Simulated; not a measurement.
# Sensitivity of the G0W0 gap of AsP (puckered monolayer)

A base run on AsP (puckered monolayer), then changed inputs.

Main program and level: unnamed code; G0W0 on PBEsol, plane waves, PAW; PAW set soft_1.

In doubt: GW ran without a cut-off Coulomb interaction for the vacuum (step 4), so the values of those runs are not to be relied on.

**1. Starting point**

The cell holds 4 atoms: 2 P and 2 As. Cell: a = 4.368 Å, b = 3.507 Å, c = 28.000 Å, α = 90.0°, β = 90.0°, γ = 90.0°. Vacuum lies along c.

The structure was relaxed with PBEsol. The runs that relaxed it are not among those shown. The Coulomb interaction is cut off across the vacuum.

**2. The base run: 2×4×1 mesh, 386 empty bands, screening to 54 eV, PAW set soft_1 files**

G0W0 replaces the xc potential by the self-energy, built once from these orbitals. Only a window of levels is corrected, while the sums run over the empty bands that the input names. This step takes PAW set soft_1 files.

The input, input.yaml:

```yaml
crystal:
  lattice:
    - [4.3684249849, 0.0, 0.0]
    - [0.0, 3.5070573248, 0.0]
    - [0.0, 0.0, 28.0]
  atoms:
    - { symbol: P, position: [0.0561186001, 0.0, 0.5382768935] }
    - { symbol: As, position: [0.4195760041, 0.5, 0.5427027093] }
    - { symbol: As, position: [0.5804239959, 0.5, 0.4572972907] }
    - { symbol: P, position: [0.9438813999, 0.0, 0.4617231065] }
  periodic: [true, true, false]
kpoints:
  mp_grid: { grid: [2, 4, 1] }
hamiltonian:
  xc: pbesol
  pseudopotentials: { kind: paw, paw: { folder: soft_1 }, xc_functional: pbe }
scf:
  occupations: { method: fixed }
gw:
  n_empty_bands: 386
  ecut_chi: 54.0
  qp_bands: [v2, c2]
  qp_kpoints: band_edges
  screening: { model: contour_deformation }
```

Launch:

```
$ dft run input.yaml --threads 4 --pin off --max-ram 17510MiB --backend cpu --events-out ev --progress --plain --runs-dir out
```

Numbers of over 12 decimals in the logs are rounded to 6 here.

The program printed:

```text
Engine: dft, aarch64-unknown-linux-gnu
Pseudopotentials: kind: paw
Pseudopotential: P, paw, valence charge 5, recommended cutoff 420 eV (normal), soft_1/P.paw
Pseudopotential: As, paw, valence charge 15, recommended cutoff 420 eV (normal), soft_1/As.paw
Functional definition: PBEsol
  exchange = pbesol_x
  correlation = pbesol_c
Crystal: 4 atoms, lattice volume = 428.969 Å³
Basis set: ecut = 420 eV, 8397 PW (Γ)
Bands: 24, of which v1, the nominal top of the filled ones, is band 20 counted from 1 (19 counted from 0)
Symmetry: 4 space group operations
Space group: P2/m (ITA 10), of the structure as read, at distance tolerance 7.5e-5 Å
k-points: 6 of 8
Non-local potential: P, projectors of the file, l = 0: 2, l = 1: 2, l = 2: 1
Non-local potential: As, projectors of the file, l = 0: 2, l = 1: 2, l = 2: 3, l = 3: 1
PAW form: soft (Blöchl's): semilocal exchange-correlation on the pseudo side does not see the compensation charge
PAW frozen core: P, regenerated for the run's functional, and the local potential with it (the file was generated under x = pbe(κ = 0.804, μ = 0.219515), c = pbe(β = 0.066725))
PAW frozen core: As, regenerated for the run's functional, and the local potential with it (the file was generated under x = pbe(κ = 0.804, μ = 0.219515), c = pbe(β = 0.066725))
PAW one-centre angular grid: P, 110 points (default); XC on 64 Gauss nodes
PAW one-centre angular grid: As, 590 points (default); XC on 64 Gauss nodes
Initial density: superposition of atomic densities (neutral atoms: chi_scale 0, normalization atom)
Initial wavefunctions: pseudopotential atomic-orbital guess
Functional: x = pbesol(κ = 0.804, μ = 0.123457), c = pbesol(β = 0.046)
iter 1 solved again at ethr=2.13e-3 eV; its pass at ethr=3.10e-3 eV (dr2=8.51e-1 eV) is discarded
SCF iter   1: F=—  HF=-11105.896952 eV  |F-HF|=—  |Δ(HF+E_count)|=         —  Δρ=1.47e-2  dr2=8.58e-1  ethr=2.13e-3  ⟨swp⟩=1.7  Hψ=956  notcnv=0  defer=8
preconditioner: auto → Resta (q_TF=auto, 1.837 Å⁻¹)  ε∞=1.9  [insulator: Δε(μ)=0.891 eV  Ē_g=8.664 eV  n_scr=44 (ndim 8)  ℏωp=8.0 eV  f_vac=0.755  ε∞_Penn≈1.9  vacuum switching on, ρ_ref=5.4e-3 e/Å³]
SCF iter   2: F=—  HF=-11105.701676 eV  |F-HF|=—  |Δ(HF+E_count)|=   1.95e-1  Δρ=7.43e-3  dr2=1.68e-1  ethr=2.13e-3  ⟨swp⟩=2.8  Hψ=225  notcnv=0  defer=11
SCF iter   3: F=—  HF=-11105.670686 eV  |F-HF|=—  |Δ(HF+E_count)|=   3.10e-2  Δρ=1.92e-3  dr2=2.74e-2  ethr=4.21e-4  ⟨swp⟩=3.2  Hψ=260  notcnv=0  defer=12
SCF iter   4: F=—  HF=-11105.664910 eV  |F-HF|=—  |Δ(HF+E_count)|=   5.78e-3  Δρ=3.89e-4  dr2=5.28e-4  ethr=6.86e-5  ⟨swp⟩=3.7  Hψ=257  notcnv=0  defer=12
SCF iter   5: F=—  HF=-11105.665287 eV  |F-HF|=—  |Δ(HF+E_count)|=   3.76e-4  Δρ=1.09e-4  dr2=1.20e-4  ethr=1.32e-6  ⟨swp⟩=3.0  Hψ=291  notcnv=0  defer=12
[...]
E_band       = -1019.233397
  E_kinetic    = 329.083164
  E_local      = -57043.450466  (includes V_loc(G=0)·N_el)
  E_nonlocal   = -717.621075
  E_hartree    = 28461.090512
  E_xc         = -282.440486
  E_vxc        = -267.015825  (∫ρ·V_xc dr)
  E_paw        = -5028.853465  (= ΣΔE_a)
  E_vpaw       = -242.392811  (= ΣTr[D̂ρ^β])
  E_aug_tail   = -0.000013  (compensation charges beyond the density's cutoff)
  E_ewald      = 23174.501495
  E_core_change = 2.025053  (= ΣΔE_core)
  E_smearing   = -0.000000  (= −TS)
  E_closure    = -0.000000  (closes the sum)
  Σ components = -11105.665281   (vs F -11105.665281, Δ=0.00e0)
--- Band table (eV; the first three rows and the last of 6) ---
  k-point 0: bands = [... 16 lower, -7.9243, -6.4958, -6.0811, -4.6274, -3.9655, -2.9257, -1.9717, -1.1426]
  k-point 1: bands = [... 16 lower, -8.3888, -6.9523, -6.2123, -5.2430, -3.3177, -3.2805, -1.7956, -1.0488]
  k-point 2: bands = [... 16 lower, -7.2688, -6.8874, -6.8616, -6.2187, -3.3626, -3.2197, -3.0158, -2.8926]
  k-point 5: bands = [... 16 lower, -9.3198, -8.9297, -6.2766, -6.0688, -2.2767, -1.8384, 0.0267, 0.1096]
--- G₀W₀: contour deformation, 7 samples at zero and on the imaginary axis and 1 off it, 8 q-points, 386 empty bands' worth ---
  eigenvalues of the whole cell's RPA ε∞ on this k-mesh (on a slab, of 1 + 4πα/V) = 1.1647, 3.2580, 10.9481; static W/v taken at q = 0 is 0.404420
  gw.qp_kpoints: band_edges: 5 of 6 stored k-points solved, in 1 pass; an edge of the gap read off the rows below is read off those points alone
    valence top: of the k-points left out ik 4 came nearest to being solved in a further pass, in band 20 (counted from 1, as in the quasiparticle table): it holds the edge there only if its correction is more favourable than any solved in that band by at least 1.225 eV; those differ by 0.155 eV
    conduction bottom: of the k-points left out ik 4 came nearest to being solved in a further pass, in band 21 (counted from 1, as in the quasiparticle table): it holds the edge there only if its correction is more favourable than any solved in that band by at least 1.951 eV; those differ by 0.141 eV
    ik  band        ε_KS         Σx   Σc(E_QP)       V_xc       Z   E_QP_lin       E_QP  E_QP is
     0    19     -6.0811   -16.6462     1.8564   -14.7655  0.6201    -6.1054    -6.1054  root
     0    20     -4.6274   -15.9216     1.5978   -14.2897  0.6237    -4.6617    -4.6616  root
     0    21     -3.9655    -7.4066    -3.4036   -11.0488  0.6420    -3.7155    -3.7269  root
     0    22     -2.9257    -7.6045    -4.1107   -12.0691  0.6312    -2.5403    -2.5718  root
     1    19     -6.2123   -15.2098     1.9497   -13.1476  0.6149    -6.3271    -6.3248  root
     1    20     -5.2430   -15.7249     1.7129   -13.9655  0.6180    -5.2898    -5.2895  root
     1    21     -3.3177    -7.4618    -3.5884   -11.3139  0.6378    -3.0399    -3.0539  root
     1    22     -3.2805    -8.8037    -3.8087   -12.9905  0.6279    -2.8662    -2.9025  root
[...]
5    19     -6.2766   -15.4215     2.2401   -13.0435  0.6060    -6.4177    -6.4145  root
     5    20     -6.0688   -15.3944     1.8648   -13.4269  0.6165    -6.1734    -6.1714  root
     5    21     -2.2767    -8.0407    -3.7975   -12.1664  0.6320    -1.9237    -1.9485  root
     5    22     -1.8384    -7.3439    -4.1292   -11.7998  0.6287    -1.4873    -1.5118  root
[key lines of the parts left out:]
SCF converged after 8 iterations
Free energy (F): -11105.665281 eV
Fermi energy:    -4.627363 eV
```

The job ended after 70 s (4 threads of Arm Neoverse V1, shared host; peak memory 2.7 GiB; 4.4 min of CPU time).

Reading the cycles: dr2 is the Hartree energy of the density residual (eV), the measure of convergence; HF is the Harris–Foulkes estimate of the energy, which meets the free energy F at convergence.

This step gave:

| Quantity | Value |
| --- | --- |
| bands summed | 406 |
| plane waves in the screening matrix | 385 |
| q-points in the mesh | 8 |
| G0W0 gap on the mesh | 0.9347 eV |
| k of the valence top | 0, 0, 0 |
| k of the conduction bottom | 0, 0, 0 |
| starting gap on the mesh | 0.6619 eV |
| Z at the valence top | 0.6237 |
| Z at the conduction bottom | 0.6420 |
| least direct G0W0 gap on the computed points | 0.9347 eV |

The gap on the mesh goes from 0.66 eV to 0.93 eV, a correction of +0.27 eV. Between the two edge states, bare exchange in place of the xc potential would open the gap by 5.27 eV, and correlation takes back 5.00 eV.

**3. Variant: taller cell**

The cell differs from the one that the last finished run ended in (c 28.000 → 40.000 Å).

input.yaml, the sections that differ from step 2:

```yaml
crystal:
  lattice:
    - [4.3684249849, 0.0, 0.0]
    - [0.0, 3.5070573248, 0.0]
    - [0.0, 0.0, 40.0]
  atoms:
    - { symbol: P, position: [0.0561186001, 0.0, 0.5267938255] }
    - { symbol: As, position: [0.4195760041, 0.5, 0.5298918965] }
    - { symbol: As, position: [0.5804239959, 0.5, 0.4701081035] }
    - { symbol: P, position: [0.9438813999, 0.0, 0.4732061745] }
  periodic: [true, true, false]
gw:
  n_empty_bands: 552
  ecut_chi: 54.0
  qp_bands: [v2, c2]
  qp_kpoints: band_edges
  screening: { model: contour_deformation }
# kpoints, hamiltonian, scf: as in step 2
```

The program printed:

```text
[...]
Crystal: 4 atoms, lattice volume = 612.813 Å³
Basis set: ecut = 420 eV, 11997 PW (Γ)
Bands: 24, of which v1, the nominal top of the filled ones, is band 20 counted from 1 (19 counted from 0)
[... 1 set-up line as in the run before ...]
[...]
k-points: 6 of 8
[...]
SCF iter   8: F=-11105.665280 eV  HF=-11105.665280 eV  |F-HF|=8.07e-9  |Δ(HF+E_count)|=   1.94e-7  Δρ=2.34e-6  dr2=3.43e-8  ethr=2.50e-10  ⟨swp⟩=13.0  Hψ=754  notcnv=0
SCF 1 converged in 8 iterations: F = -11105.665280 eV  dr2 = 3.43e-8
[...]
NSCF: frozen V_eff on 6 k-points
G₀W₀ screening: q 1/6
[... further progress lines ...]
SCF converged after 8 iterations
Free energy (F): -11105.665280 eV
[...]
Internal energy: -11105.665280 eV  (E = F + TS)
E sigma→0 (E₀):  -11105.665280 eV
Fermi energy:    -4.627431 eV
[...]
--- Band table (eV; the first three rows and the last of 6) ---
  k-point 0: bands = [... 16 lower, -7.9244, -6.4959, -6.0812, -4.6274, -3.9655, -2.9258, -1.9718, -1.1427]
  k-point 1: bands = [... 16 lower, -8.3889, -6.9524, -6.2124, -5.2431, -3.3178, -3.2806, -1.7957, -1.0489]
  k-point 2: bands = [... 16 lower, -7.2689, -6.8875, -6.8617, -6.2187, -3.3627, -3.2198, -3.0158, -2.8927]
  k-point 5: bands = [... 16 lower, -9.3198, -8.9298, -6.2766, -6.0689, -2.2768, -1.8385, 0.0266, 0.1095]
[...]
0    19     -6.0812   -16.6462     1.8552   -14.7655  0.6204    -6.1067    -6.1067  root
     0    20     -4.6274   -15.9216     1.5966   -14.2897  0.6238    -4.6629    -4.6628  root
     0    21     -3.9655    -7.4067    -3.4045   -11.0489  0.6421    -3.7165    -3.7278  root
     0    22     -2.9258    -7.6045    -4.1123   -12.0691  0.6314    -2.5423    -2.5734  root
     1    19     -6.2124   -15.2098     1.9491   -13.1476  0.6150    -6.3277    -6.3254  root
     1    20     -5.2431   -15.7249     1.7118   -13.9655  0.6181    -5.2910    -5.2907  root
     1    21     -3.3178    -7.4618    -3.5895   -11.3140  0.6380    -3.0411    -3.0550  root
     1    22     -3.2806    -8.8037    -3.8100   -12.9905  0.6280    -2.8679    -2.9038  root
[...]
5    19     -6.2766   -15.4215     2.2393   -13.0435  0.6062    -6.4187    -6.4154  root
     5    20     -6.0689   -15.3944     1.8636   -13.4269  0.6167    -6.1747    -6.1727  root
     5    21     -2.2768    -8.0407    -3.7988   -12.1664  0.6321    -1.9254    -1.9499  root
     5    22     -1.8385    -7.3439    -4.1305   -11.7998  0.6288    -1.4888    -1.5131  root
```

The job ended after 2.6 min (4 threads; peak memory 4.7 GiB; 10 min of CPU time).

The G0W0 gap on the mesh is 0.935 eV.

Against the base:

```tsv
setting	base	variant
empty bands	386	552
cell height (Å)	28.0	40.0
```

```tsv
quantity	variant	base
starting gap on the mesh	0.662	0.662
G0W0 gap on the mesh	0.935	0.935
least direct G0W0 gap on the computed points	0.935	0.935
Z at the valence top	0.624	0.624
Z at the conduction bottom	0.642	0.642
```

**4. Variant: repeated sheets, Coulomb interaction not cut**

The cell differs from the one that the last finished run ended in (c 40.000 → 14.400 Å).

input.yaml, the sections that differ from step 3:

```yaml
crystal:
  lattice:
    - [4.3684249849, 0.0, 0.0]
    - [0.0, 3.5070573248, 0.0]
    - [0.0, 0.0, 14.4]
  atoms:
    - { symbol: P, position: [0.0561186001, 0.0, 0.574427293] }
    - { symbol: As, position: [0.4195760041, 0.5, 0.5830330458] }
    - { symbol: As, position: [0.5804239959, 0.5, 0.4169669542] }
    - { symbol: P, position: [0.9438813999, 0.0, 0.425572707] }
  periodic: [true, true, true]
gw:
  n_empty_bands: 198
  ecut_chi: 54.0
  qp_bands: [v2, c2]
  qp_kpoints: band_edges
  screening: { model: contour_deformation }
# kpoints, hamiltonian, scf: as in step 3
```

The program printed:

```text
[...]
Crystal: 4 atoms, lattice volume = 220.613 Å³
Basis set: ecut = 420 eV, 4321 PW (Γ)
Bands: 24, of which v1, the nominal top of the filled ones, is band 20 counted from 1 (19 counted from 0)
[... 1 set-up line as in the run before ...]
[...]
k-points: 6 of 8
[...]
SCF iter   8: F=-11105.665257 eV  HF=-11105.665257 eV  |F-HF|=1.42e-8  |Δ(HF+E_count)|=   9.54e-8  Δρ=2.51e-6  dr2=1.80e-8  ethr=2.50e-10  ⟨swp⟩=8.2  Hψ=603  notcnv=0
SCF 1 converged in 8 iterations: F = -11105.665257 eV  dr2 = 1.80e-8
[...]
G₀W₀ screening: q 1/6
[... further progress lines ...]
[...]
SCF converged after 8 iterations
Free energy (F): -11105.665257 eV
[...]
Internal energy: -11105.665257 eV  (E = F + TS)
E sigma→0 (E₀):  -11105.665257 eV
Fermi energy:    0.147180 eV
[...]
--- Band table (eV; the first three rows and the last of 6) ---
  k-point 0: bands = [... 16 lower, -3.1498, -1.7213, -1.3066, 0.1472, 0.8096, 1.8488, 2.8029, 3.6319]
  k-point 1: bands = [... 16 lower, -3.6142, -2.1778, -1.4378, -0.4685, 1.4573, 1.4940, 2.9789, 3.7257]
  k-point 2: bands = [... 16 lower, -2.4943, -2.1129, -2.0870, -1.4442, 1.4119, 1.5548, 1.7587, 1.8819]
  k-point 5: bands = [... 16 lower, -4.5452, -4.1552, -1.5020, -1.2943, 2.4978, 2.9361, 4.8013, 4.8841]
[...]
0    19     -1.3066   -16.7025     1.9501   -14.7655  0.6338    -1.2936    -1.2935  root
     0    20      0.1472   -16.0763     1.7399   -14.2895  0.6374     0.1001     0.1004  root
     0    21      0.8096    -7.2340    -3.5264   -11.0560  0.6556     1.1215     1.1052  root
     0    22      1.8488    -7.6064    -4.1177   -12.0691  0.6458     2.2192     2.1937  root
     1    19     -1.4378   -15.3119     2.0618   -13.1475  0.6284    -1.5421    -1.5404  root
     1    20     -0.4685   -15.8744     1.8520   -13.9655  0.6314    -0.5258    -0.5253  root
     1    21      1.4573    -7.2926    -3.7084   -11.3202  0.6513     1.7958     1.7765  root
     1    22      1.4940    -8.7911    -3.8236   -12.9903  0.6421     1.9003     1.8696  root
[...]
5    19     -1.5020   -15.5495     2.3640   -13.0435  0.6189    -1.6470    -1.6439  root
     5    20     -1.2943   -15.5621     2.0122   -13.4269  0.6298    -1.4196    -1.4172  root
     5    21      2.4978    -7.8977    -3.8933   -12.1664  0.6459     2.9035     2.8733  root
     5    22      2.9361    -7.2482    -4.1978   -11.7997  0.6424     3.3156     3.2897  root
```

The job ended after 12 s (4 threads; peak memory 0.94 GiB; 45 s of CPU time).

Against the base:

```tsv
setting	base	variant
empty bands	386	198
cell height (Å)	28.0	14.4
Coulomb cut-off	across the vacuum	none
```

```tsv
quantity	variant	base
starting gap on the mesh	0.662	0.662
G0W0 gap on the mesh	1.005	0.935
least direct G0W0 gap on the computed points	1.005	0.935
Z at the valence top	0.637	0.624
Z at the conduction bottom	0.656	0.642
```

**5. Results**

```yaml
base: 0.93 eV, 70 s
taller_cell: 0.93 eV, 2.6 min
repeated_sheets_coulomb_interaction_not_cut: 1.00 eV, 12 s
```

In words: Taller cell: the gap moves by +0.0003 eV and the time by a factor of 2.3. The variant differs from the base in empty bands and cell height together, so the change can't be laid to one of them. Repeated sheets, Coulomb interaction not cut: the gap moves by +0.07 eV and the time by a factor of 0.17; such settings are too crude to quote. The variant differs from the base in empty bands, cell height and Coulomb cut-off together, so the change can't be laid to one of them. All runs here use a coarse mesh and modest cutoffs; they test settings and are not final values. Mesh or cutoff lie under what a gap needs, so these runs test behaviour and cost; their gaps are not to be quoted. The mesh in the plane is coarse for a sheet; gap and any exciton binding can still move on denser ones. The many-body steps are scalar-relativistic: spin-orbit coupling is not in them.

[Paths, hosts, dates, memory and timing lines, banners, echoed tables and standing remarks are left out of the program output.]

[Logs are printed without paths, hosts, clocks, repeated set-up lines and the standing remarks that a program may print on its own settings, such as how far it seeks lower states.]

[Runs of the session that timed out or met a known fault of the program may be left out.]

[Cells called generated may have been cut or substituted from an entry of the Crystallography Open Database or the Materials Project.]

[Hosts, paths, dates, database ids (printed as entryN), source tags and the programs' standing remarks are cut or masked in the printed files.]
